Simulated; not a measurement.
## Ca on Ni(100): change of the work function

How does Ca on the hollow site change the work function of Ni(100) as the layer fills?

Program: an electronic-structure code. Level of theory: plane-wave DFT, PBE, built-in PAW, in the first sound run; inputs show where later runs differ. Results are calculated unless marked as measured.

### 1. Set-up

The cell holds 4 atoms: 4 Ni. Its edges and angles: a = 2.489 Å, b = 2.489 Å, c = 23.280 Å, α = 90.0°, β = 90.0°, γ = 90.0°. Vacuum lies along c.

### 2. The clean slab

The bare slab comes first, as the zero from which every change is counted. The two lowest layers are held at bulk places and the upper ones relax. The dipole correction removes the false field that a one-sided slab makes across the periodic vacuum, so each face gets a flat vacuum level of its own.

Input file input.yaml:

```yaml
crystal:
  lattice:
    - [2.4890158698, 0.0, 0.0]
    - [0.0, 2.4890158698, 0.0]
    - [0.0, 0.0, 23.28]
  atoms:
    - { symbol: Ni, position: [0.5, 0.5, 0.3865979381], spin: 0.7 }
    - { symbol: Ni, position: [0.0, 0.0, 0.4621993127], spin: 0.7 }
    - { symbol: Ni, position: [0.5, 0.5, 0.5378006873], spin: 0.7 }
    - { symbol: Ni, position: [0.0, 0.0, 0.6134020619], spin: 0.7 }
magnetization:
  spin_polarized: true
kpoints:
  mp_grid: { grid: [12, 12, 1] }
hamiltonian:
  xc: pbe
scf:
  occupations: { method: fermi_dirac, width: 0.1 }
  convergence: { dr2_threshold: 1.0e-08 }
efield:
  axis: 3
  dipole_correction: true
  ramp_position: 0.97
  ramp_width: 0.06
relax:
  f_tol: 0.02
  max_steps: 60
  constraints: [{ sites: [0, 1] }]
output:
  write_potential: true
  write_density: true
  volumetric_format: npy
```

Started as:

```bash
$ dft run input.yaml --threads 4 --pin off --max-ram 12288MiB --backend cpu --events-out ev --progress --plain --runs-dir out
```

Numbers of over 12 decimals in the logs are rounded to 6 here.

The program printed:

```text
Engine: dft, aarch64-unknown-linux-gnu
Pseudopotentials: kind: paw
Pseudopotential: Ni, paw, valence charge 18, recommended cutoff 420 eV (normal), Ni.paw
Functional definition: PBE
  parameter kappa = 0.804
  parameter beta = 0.066725
  exchange = pbe_x(kappa = kappa, mu = beta*pi^2/3)
  correlation = pbe_c(beta = beta)
Crystal: 4 atoms, lattice volume = 144.224 Å³
Basis set: ecut = 420 eV, 2797 PW (Γ), exchange–correlation on 36×36×320 points (8 copies of the dense FFT grid, shifted against one another)
Bands: 45, of which v1, the nominal top of the filled ones, is band 36 counted from 1 (35 counted from 0)
Symmetry: 8 space group operations
k-points: 28 of 144
Non-local potential: Ni, projectors of the file, l = 0: 3, l = 1: 2, l = 2: 3, l = 3: 1
PAW form: soft (Blöchl's): semilocal exchange-correlation on the pseudo side does not see the compensation charge
PAW one-centre angular grid: Ni, 590 points (default); XC on 64 Gauss nodes
Initial density: superposition of atomic densities (neutral atoms: chi_scale 0, normalization atom)
Starting moments: Σ|m| = 2.8 μB on 4 of 4 sites
Initial wavefunctions: pseudopotential atomic-orbital guess
Functional: x = pbe(κ = 0.804, μ = 0.219515), c = pbe(β = 0.066725)
SCF iter   1: F=—  HF=-23353.273584 eV  |F-HF|=—  |Δ(HF+E_count)|=         —  Δρ=2.27e-2 (↑1.48e-2 ↓2.27e-2)  dr2=3.71e0  dr2_m=2.44e-1  M=2.982 μB ∫|m|=3.119 μB  β_m=1.00  ethr=3.10e-3  p=-0.000 e·Å  D=-6.64e-14 V/Å  ΔV_dip=0.00 eV  dr2_dipole=1.59e-8  V_vac-E_F(+/−)=7.12/7.12 eV  ⟨swp⟩=12.1  Hψ=13190  notcnv=0  defer=20
Mixer restart at iter 1: flushing history
efield: sawtooth ramp at fractional position 0.9700 (set: `efield.ramp_position`, or a place that a band, a saddle search or an elastic batch's reference lends), width 0.0600; the density the first Hamiltonian is built on has a dipole p = -0.000 e·Å; the dipole correction subtracts the counter field D = -6.64e-14 V/Å, which shifts the + side's vacuum level by +0.00 eV against the − side's; the planar-averaged density in the ramp window peaks in size at 2.1e-5 e/Å³
preconditioner: auto → LDOS  [metal: Δε(μ)=0.011 eV  Ē_g=6.947 eV  σ=0.100 eV  W_gap=0.03  n_scr=18 (ndim 8)  ℏωp=19.6 eV  f_vac=0.627  D(μ)=8.52/eV (n_scr^D=84)]
spin=Collinear: LDOS preconditioning applied to the charge; magnetization (m = ρ↑ − ρ↓) channel mixes plain (no charge-response kernel on spin).
SCF iter   2: F=—  HF=-23353.965802 eV  |F-HF|=—  |Δ(HF+E_count)|=   6.92e-1  Δρ=1.21e-2 (↑1.21e-2 ↓9.33e-3)  dr2=7.32e-1  dr2_m=5.55e-3  M=2.942 μB ∫|m|=3.205 μB  β_m=0.33  ethr=3.10e-3  p=-0.000 e·Å  D=-5.03e-4 V/Å  ΔV_dip=0.01 eV  dr2_dipole=3.44e-4  V_vac-E_F(+/−)=6.25/6.24 eV  ⟨swp⟩=2.6  Hψ=4391  notcnv=0  defer=71
density mixer auto → msr1: a metal under ldos (density of states about μ 3.98 of a free-electron gas's, 18 screened modes)
SCF iter   3: F=—  HF=-23355.551918 eV  |F-HF|=—  |Δ(HF+E_count)|=    1.59e0  Δρ=4.88e-3 (↑4.88e-3 ↓4.71e-3)  dr2=1.34e-1  dr2_m=2.77e-3  M=2.939 μB ∫|m|=3.247 μB  β_m=0.46  ethr=1.02e-3  p=0.000 e·Å  D=3.79e-5 V/Å  ΔV_dip=-0.00 eV  dr2_dipole=3.40e-4  V_vac-E_F(+/−)=5.73/5.73 eV  ⟨swp⟩=3.0  Hψ=4152  notcnv=0  defer=71
SCF iter   4: F=—  HF=-23356.854318 eV  |F-HF|=—  |Δ(HF+E_count)|=         —  Δρ=5.23e-3 (↑4.55e-3 ↓5.23e-3)  dr2=8.94e-2  dr2_m=2.31e-3  M=2.908 μB ∫|m|=3.268 μB  β_m=0.46  ethr=1.86e-4  p=0.000 e·Å  D=3.25e-4 V/Å  ΔV_dip=-0.01 eV  dr2_dipole=2.72e-4  V_vac-E_F(+/−)=5.25/5.26 eV  ⟨swp⟩=3.1  Hψ=4802  notcnv=0  defer=73
SCF iter   5: F=—  HF=-23357.159715 eV  |F-HF|=—  |Δ(HF+E_count)|=   3.05e-1  Δρ=4.07e-3 (↑1.37e-3 ↓4.07e-3)  dr2=2.79e-2  dr2_m=4.11e-3  M=2.834 μB ∫|m|=3.203 μB  β_m=0.73  ethr=1.24e-4  p=0.000 e·Å  D=4.54e-4 V/Å  ΔV_dip=-0.01 eV  dr2_dipole=8.32e-6  V_vac-E_F(+/−)=5.09/5.10 eV  ⟨swp⟩=2.2  Hψ=4058  notcnv=0  defer=82
SCF iter   6: F=—  HF=-23357.242206 eV  |F-HF|=—  |Δ(HF+E_count)|=   8.25e-2  Δρ=3.24e-3 (↑1.11e-3 ↓3.24e-3)  dr2=1.63e-2  dr2_m=1.92e-3  M=2.757 μB ∫|m|=3.129 μB  β_m=0.87  ethr=3.88e-5  p=0.000 e·Å  D=5.28e-6 V/Å  ΔV_dip=-0.00 eV  dr2_dipole=5.76e-6  V_vac-E_F(+/−)=4.96/4.96 eV  ⟨swp⟩=2.1  Hψ=4145  notcnv=0  defer=90
SCF iter   7: F=—  HF=-23357.242451 eV  |F-HF|=—  |Δ(HF+E_count)|=   2.45e-4  Δρ=1.82e-3 (↑1.56e-3 ↓1.82e-3)  dr2=9.87e-3  dr2_m=8.37e-5  M=2.755 μB ∫|m|=3.127 μB  β_m=0.66  ethr=2.26e-5  p=0.000 e·Å  D=3.27e-4 V/Å  ΔV_dip=-0.01 eV  dr2_dipole=7.54e-5  V_vac-E_F(+/−)=4.88/4.89 eV  ⟨swp⟩=2.4  Hψ=4725  notcnv=0  defer=98
SCF iter   8: F=—  HF=-23357.240247 eV  |F-HF|=—  |Δ(HF+E_count)|=   2.20e-3  Δρ=2.55e-4 (↑1.49e-4 ↓2.55e-4)  dr2=1.70e-4  dr2_m=2.56e-5  M=2.755 μB ∫|m|=3.126 μB  β_m=0.74  ethr=1.37e-5  p=-0.000 e·Å  D=-1.23e-5 V/Å  ΔV_dip=0.00 eV  dr2_dipole=2.02e-6  V_vac-E_F(+/−)=4.91/4.91 eV  ⟨swp⟩=2.0  Hψ=3863  notcnv=0  defer=95
SCF iter   9: F=—  HF=-23357.240285 eV  |F-HF|=—  |Δ(HF+E_count)|=   3.76e-5  Δρ=2.28e-4 (↑1.75e-4 ↓2.28e-4)  dr2=8.95e-5  dr2_m=2.42e-5  M=2.752 μB ∫|m|=3.123 μB  β_m=0.72  ethr=2.35e-7  p=0.000 e·Å  D=1.30e-4 V/Å  ΔV_dip=-0.00 eV  dr2_dipole=5.69e-6  V_vac-E_F(+/−)=4.89/4.89 eV  ⟨swp⟩=3.1  Hψ=5271  notcnv=0  defer=95
SCF iter  10: F=—  HF=-23357.240274 eV  |F-HF|=—  |Δ(HF+E_count)|=   1.09e-5  Δρ=1.36e-4 (↑1.03e-4 ↓1.36e-4)  dr2=4.25e-5  dr2_m=4.06e-6  M=2.751 μB ∫|m|=3.123 μB  β_m=0.67  ethr=1.24e-7  p=-0.000 e·Å  D=-5.54e-5 V/Å  ΔV_dip=0.00 eV  dr2_dipole=1.87e-7  V_vac-E_F(+/−)=4.88/4.88 eV  ⟨swp⟩=2.4  Hψ=4528  notcnv=0  defer=95
SCF iter  11: F=—  HF=-23357.240265 eV  |F-HF|=—  |Δ(HF+E_count)|=   9.06e-6  Δρ=4.36e-5 (↑3.22e-5 ↓4.36e-5)  dr2=6.02e-6  dr2_m=2.16e-7  M=2.751 μB ∫|m|=3.123 μB  β_m=0.74  ethr=5.90e-8  p=-0.000 e·Å  D=-1.22e-5 V/Å  ΔV_dip=0.00 eV  dr2_dipole=2.13e-7  V_vac-E_F(+/−)=4.88/4.88 eV  ⟨swp⟩=2.1  Hψ=3389  notcnv=0  defer=95
SCF iter  12: F=—  HF=-23357.240265 eV  |F-HF|=—  |Δ(HF+E_count)|=   8.11e-7  Δρ=7.83e-6 (↑5.13e-6 ↓7.83e-6)  dr2=2.13e-7  dr2_m=3.28e-8  M=2.751 μB ∫|m|=3.123 μB  β_m=0.71  ethr=8.36e-9  p=-0.000 e·Å  D=-6.07e-7 V/Å  ΔV_dip=0.00 eV  dr2_dipole=4.93e-9  V_vac-E_F(+/−)=4.88/4.88 eV  ⟨swp⟩=2.5  Hψ=4576  notcnv=0  defer=95
SCF iter  13: F=—  HF=-23357.240266 eV  |F-HF|=—  |Δ(HF+E_count)|=   2.53e-7  Δρ=4.72e-6 (↑3.25e-6 ↓4.72e-6)  dr2=1.06e-8  dr2_m=1.72e-8  M=2.751 μB ∫|m|=3.123 μB  β_m=0.85  ethr=2.96e-10  p=-0.000 e·Å  D=-1.92e-7 V/Å  ΔV_dip=0.00 eV  dr2_dipole=6.69e-11  V_vac-E_F(+/−)=4.88/4.88 eV  ⟨swp⟩=2.6  Hψ=4081  notcnv=0  defer=95
[...]
spin=Collinear: LDOS preconditioning applied to the charge; magnetization (m = ρ↑ − ρ↓) channel mixes plain (no charge-response kernel on spin).
SCF iter   2: F=—  HF=-23357.251606 eV  |F-HF|=—  |Δ(HF+E_count)|=   2.08e-3  Δρ=4.93e-4 (↑4.93e-4 ↓4.31e-4)  dr2=2.42e-3  dr2_m=1.26e-5  M=2.753 μB ∫|m|=3.125 μB  β_m=0.33  ethr=1.74e-5  p=0.001 e·Å  D=8.92e-4 V/Å  ΔV_dip=-0.02 eV  dr2_dipole=6.01e-4  V_vac-E_F(+/−)=4.85/4.87 eV  ⟨swp⟩=2.0  Hψ=4020  notcnv=0  defer=97
density mixer auto → msr1: a metal under ldos (density of states about μ 3.61 of a free-electron gas's, 18 screened modes)
SCF iter   3: F=—  HF=-23357.251435 eV  |F-HF|=—  |Δ(HF+E_count)|=   1.70e-4  Δρ=4.88e-4 (↑4.88e-4 ↓2.49e-4)  dr2=7.45e-4  dr2_m=9.23e-5  M=2.753 μB ∫|m|=3.125 μB  β_m=0.45  ethr=3.36e-6  p=0.001 e·Å  D=1.05e-3 V/Å  ΔV_dip=-0.02 eV  dr2_dipole=1.32e-4  V_vac-E_F(+/−)=4.85/4.87 eV  ⟨swp⟩=1.7  Hψ=2899  notcnv=0  defer=97
SCF iter   4: F=—  HF=-23357.251505 eV  |F-HF|=—  |Δ(HF+E_count)|=   7.03e-5  Δρ=2.40e-4 (↑2.32e-4 ↓2.40e-4)  dr2=9.17e-5  dr2_m=6.34e-5  M=2.751 μB ∫|m|=3.123 μB  β_m=0.53  ethr=1.03e-6  p=0.000 e·Å  D=5.67e-4 V/Å  ΔV_dip=-0.01 eV  dr2_dipole=1.16e-5  V_vac-E_F(+/−)=4.86/4.88 eV  ⟨swp⟩=1.7  Hψ=3009  notcnv=0  defer=97
SCF iter   5: F=—  HF=-23357.251553 eV  |F-HF|=—  |Δ(HF+E_count)|=   4.73e-5  Δρ=1.13e-4 (↑1.13e-4 ↓1.13e-4)  dr2=1.01e-5  dr2_m=1.59e-5  M=2.750 μB ∫|m|=3.121 μB  β_m=0.77  ethr=1.27e-7  p=0.000 e·Å  D=2.75e-4 V/Å  ΔV_dip=-0.01 eV  dr2_dipole=3.83e-6  V_vac-E_F(+/−)=4.88/4.88 eV  ⟨swp⟩=2.0  Hψ=4028  notcnv=0  defer=97
SCF iter   6: F=—  HF=-23357.251569 eV  |F-HF|=—  |Δ(HF+E_count)|=   1.68e-5  Δρ=7.85e-5 (↑5.67e-5 ↓7.85e-5)  dr2=3.06e-5  dr2_m=6.48e-7  M=2.749 μB ∫|m|=3.121 μB  β_m=0.66  ethr=1.40e-8  p=0.000 e·Å  D=1.79e-5 V/Å  ΔV_dip=-0.00 eV  dr2_dipole=5.26e-6  V_vac-E_F(+/−)=4.88/4.88 eV  ⟨swp⟩=2.9  Hψ=5168  notcnv=0  defer=97
SCF iter   7: F=—  HF=-23357.251567 eV  |F-HF|=—  |Δ(HF+E_count)|=   2.72e-6  Δρ=2.43e-5 (↑2.43e-5 ↓2.06e-5)  dr2=3.46e-6  dr2_m=1.90e-7  M=2.749 μB ∫|m|=3.120 μB  β_m=0.58  ethr=1.40e-8  p=0.000 e·Å  D=3.63e-5 V/Å  ΔV_dip=-0.00 eV  dr2_dipole=8.58e-7  V_vac-E_F(+/−)=4.88/4.88 eV  ⟨swp⟩=2.1  Hψ=4407  notcnv=0  defer=97
SCF iter   8: F=—  HF=-23357.251567 eV  |F-HF|=—  |Δ(HF+E_count)|=   1.71e-7  Δρ=1.64e-5 (↑7.45e-6 ↓1.64e-5)  dr2=4.31e-7  dr2_m=7.83e-8  M=2.749 μB ∫|m|=3.120 μB  β_m=0.56  ethr=4.80e-9  p=0.000 e·Å  D=4.07e-5 V/Å  ΔV_dip=-0.00 eV  dr2_dipole=1.86e-8  V_vac-E_F(+/−)=4.88/4.88 eV  ⟨swp⟩=2.3  Hψ=3810  notcnv=0  defer=97
SCF iter   9: F=—  HF=-23357.251567 eV  |F-HF|=—  |Δ(HF+E_count)|=   2.09e-7  Δρ=6.24e-6 (↑6.24e-6 ↓6.00e-6)  dr2=8.28e-8  dr2_m=2.06e-8  M=2.748 μB ∫|m|=3.120 μB  β_m=0.54  ethr=5.99e-10  p=0.000 e·Å  D=3.78e-5 V/Å  ΔV_dip=-0.00 eV  dr2_dipole=2.72e-9  V_vac-E_F(+/−)=4.88/4.88 eV  ⟨swp⟩=2.8  Hψ=4699  notcnv=0  defer=97
SCF iter  10: F=—  HF=-23357.251567 eV  |F-HF|=—  |Δ(HF+E_count)|=   6.34e-9  Δρ=4.09e-6 (↑1.47e-6 ↓4.09e-6)  dr2=1.12e-8  dr2_m=8.04e-9  M=2.748 μB ∫|m|=3.120 μB  β_m=0.58  ethr=1.15e-10  p=0.000 e·Å  D=4.37e-5 V/Å  ΔV_dip=-0.00 eV  dr2_dipole=1.51e-10  V_vac-E_F(+/−)=4.88/4.88 eV  ⟨swp⟩=2.6  Hψ=4378  notcnv=0  defer=97
SCF iter  11: F=—  HF=-23357.251567 eV  |F-HF|=—  |Δ(HF+E_count)|=   2.99e-8  Δρ=1.39e-6 (↑1.36e-6 ↓1.39e-6)  dr2=4.68e-9  dr2_m=1.47e-9  M=2.748 μB ∫|m|=3.120 μB  β_m=0.55  ethr=1.56e-11  p=0.000 e·Å  D=4.29e-5 V/Å  ΔV_dip=-0.00 eV  dr2_dipole=9.23e-10  V_vac-E_F(+/−)=4.88/4.88 eV  ⟨swp⟩=2.4  Hψ=4299  notcnv=0  defer=97
SCF iter  12: F=-23357.251567 eV  HF=-23357.251567 eV  |F-HF|=5.46e-10  |Δ(HF+E_count)|=  4.22e-10  Δρ=7.51e-7 (↑2.52e-7 ↓7.51e-7)  dr2=3.17e-9  dr2_m=1.71e-10  M=2.748 μB ∫|m|=3.120 μB  ethr=6.50e-12  p=0.000 e·Å  D=4.46e-5 V/Å  ΔV_dip=-0.00 eV  dr2_dipole=5.60e-10  V_vac-E_F(+/−)=4.88/4.88 eV  ⟨swp⟩=6.8  Hψ=16903  notcnv=0
SCF 3 converged in 12 iterations: F = -23357.251567 eV  dr2 = 3.17e-9
  greatest PAW one-centre occupation: 1.001 electrons in one spin orbital (limit 2), on the Ni atom at site 3 (counted from 0), in its partial waves of l = 1
relax step   3: F+E_penalty+E_count = -23357.25156682 eV  Δ(F+E_penalty+E_count) = -4.782e-3 eV  max|allowed force component| = 1.641e-2 eV/Å  Δτ_max = 0.0268 Å  (12 SCF iters, accepted)
NSCF: frozen V_eff on 28 k-points
the band table was solved once a step of the walk had ended and its energy, with any forces and stress, was formed, with the checks that follow a solve (14613 applications of the Hamiltonian). They found nothing against the state; the energy, forces and stress were not computed again (output.eigenvalues in the input reference)
WARN: The output density's exchange-correlation potential varies sharply where the density is thin. Do not read a vacuum level from v_tot or v_xc, or from such a field of the output density. On a cell that repeats whose density bears no net charge and no dipole along the vacuum's axis use v_es (v_loc + v_h of the components); under efield.dipole_correction with no amplitude use v_es + v_field, which holds any externa [...]
SCF converged after 12 iterations
Magnetization: 2.7484 μB (37.3742 up, 34.6258 down)
Absolute magnetization: 3.1226 μB (∫|ρ↑−ρ↓|, with the PAW one-centre terms)
Spin contamination: 0.0390 ħ² per cell (⟨S²⟩ above its minimum at these occupations)
Per-site moments (μB) at R_I (Å): [(0.762882, 1.026719), (0.693008, 1.026719), (0.696430, 1.007501), (0.757957, 1.007501)]
Free energy (F): -23357.251567 eV
Harris-Foulkes:  -23357.251567 eV  (|F-HF|=5.46e-10)
Internal energy: -23357.011351 eV  (E = F + TS)
E sigma→0 (E₀):  -23357.131459 eV
Entropy (-TS):   -0.240216 eV (-60.054 meV/atom)
Fermi energy:    2.140071 eV
Dipole field:    D = 0.000007 V/Å  (p = 0.000006 e·Å, saw-weighted, corrected)
Work function:   Φ+ = 4.8828 eV   Φ− = 4.8830 eV
Levels:          The Fermi level and band energies are counted from a zero that moves with the ramp; work functions are not
--- Per-component energies (eV) ---
  E_band       = -2276.906321
  E_kinetic    = 1125.839521
  E_local      = -160320.726058  (includes V_loc(G=0)·N_el)
  E_nonlocal   = 2550.732742
  E_hartree    = 78456.156364
  E_xc         = -335.347096
  E_vxc        = -432.080370  (∫ρ·V_xc dr)
  E_paw        = -6525.524441  (= ΣΔE_a)
  E_vpaw       = -2112.983663  (= ΣTr[D̂ρ^β])
  E_aug_tail   = 0.002110  (compensation charges beyond the density's cutoff)
  E_efield     = 0.000000  (sawtooth field / dipole correction)
  E_vefield    = 0.000003  (∫n·V_field dr)
  E_ewald      = 61691.855507
  E_smearing   = -0.240216  (= −TS)
  E_closure    = 0.000000  (closes the sum)
  Σ components = -23357.251567   (vs F -23357.251567, Δ=0.00e0)
--- Forces (eV/Å), atoms counted from 1 ---
  atom   1  Ni    -0.00000000     0.00000000     0.33191270
  atom   2  Ni    -0.00000000     0.00000000    -0.32933477
  atom   3  Ni    -0.00000000     0.00000000    -0.01641471
  atom   4  Ni     0.00000000     0.00000000     0.01384867
  max |Σ_I F_I| component: 1.19e-5 eV/Å
--- Band table (eV; the first three rows and the last of 56) ---
  k-point 0 ↑: bands = [... 32 lower, 1.1728, 1.2119, 1.2119, 1.4613, 1.5649, 1.5845, 1.5845, 2.2601, ... 5 higher]
  k-point 1 ↑: bands = [... 32 lower, 0.9720, 1.0134, 1.3137, 1.3535, 1.3948, 1.5289, 1.6083, 2.6289, ... 5 higher]
  k-point 2 ↑: bands = [... 32 lower, 0.8601, 0.8667, 1.2735, 1.3092, 1.4367, 1.5181, 1.6057, 3.3597, ... 5 higher]
  k-point 27 ↓: bands = [... 32 lower, 2.4956, 2.5557, 2.7827, 2.8183, 5.6265, 5.6265, 8.0826, 8.0826, ... 5 higher]
--- Relaxed structure (3 steps of the walk, 3 accepted, 0 SCFs on fresh bases) ---
  F+E_penalty+E_count = -23357.25156682 eV   max|allowed force component| = 1.641e-2 eV/Å
  atoms:
    - { symbol: Ni, position: [0.5, 0.5, 0.386598] }
    - { symbol: Ni, position: [0.0, 0.0, 0.4621993127] }
    - { symbol: Ni, position: [0.5, 0.5, 0.538752] }
    - { symbol: Ni, position: [0, 0.0, 0.611496] }
```

Wall time 44 s (4 threads of Arm Neoverse V1, shared host); peak memory 0.55 GiB; 2.8 min of CPU time.

Relaxation path:

```csv
step,energy less that of the first step (eV),largest force component (eV/Å)
1,0.0000,0.3940
2,-0.0065,0.2673
3,-0.0113,0.0164
```

Forces are held to the 8 operations that the run works with; a distortion that breaks them can't arise in this run.

The atoms that moved most (Å):

```csv
atom,dx,dy,dz,length
Ni4,0.000,0.000,-0.044,0.044
Ni3,0.000,0.000,0.022,0.022
```

This step gave:

| Property | Result |
| --- | --- |
| energy at zero smearing | -23357.1315 eV |
| total moment | 2.748 μB |
| site moments | 0.7629, 0.6930, 0.6964, 0.7580 μB |
| work function, upper face | 4.883 eV |
| dipole along the normal | 5.64e-6 e·Å |

Running mean over 1.76 Å of the planar mean; the ramp of the sawtooth is left out. Electron's electrostatic potential energy less the Fermi level against z:

z (Å), electron's electrostatic potential energy less the Fermi level (eV) and a bar from the least value:
```
      3.0        4.9 ##############################
      3.5        4.9 ##############################
      4.0        4.9 ##############################
      4.5        4.9 ##############################
      5.0        4.9 ##############################
      5.5        4.9 ##############################
      6.0        4.8 ##############################
      6.5        4.7 ##############################
      7.0        4.4 #############################
      7.5        2.9 ##########################
      8.0       -1.7 ##################
      8.5       -7.4 #######
      9.0       -9.9 ##
      9.5      -10.2 ##
     10.0      -10.3 #
     10.5      -10.3 #
     11.0      -10.3 #
     11.5      -10.1 ##
     12.0      -10.2 ##
     12.5      -10.4 #
     13.0      -10.9 
     13.5      -11.0 
     14.0      -10.5 #
     14.5       -9.1 ####
     15.0       -4.6 ############
     15.5        1.1 #######################
     16.0        4.0 ############################
     16.5        4.6 ##############################
     17.0        4.8 ##############################
     17.5        4.9 ##############################
     18.0        4.9 ##############################
     18.5        4.9 ##############################
     19.0        4.9 ##############################
     19.5        4.9 ##############################
     20.0        4.9 ##############################
```

Site moment by atom:

```csv
atom,site moment (μB)
Ni1,0.763
Ni2,0.693
Ni3,0.696
Ni4,0.758
```

The relaxation took 3 steps and lowered the energy by 0.011 eV; the largest force on the free atoms ends at 0.016 eV/Å.

The work function of the upper face is 4.88 eV.

[end of part 1 of 6]

[Logs are printed without paths, hosts, clocks, repeated set-up lines and the standing remarks that a program may print on its own settings, such as how far it seeks lower states.]

[Hosts, paths, dates, database ids (printed as entryN), source tags and the programs' standing remarks are cut or masked in the printed files.]

[Maps of the electrostatic potential energy from the program leave out the sawtooth potential of an applied field or a dipole correction, so their vacuum need not be flat; planar profiles and work functions include it.]
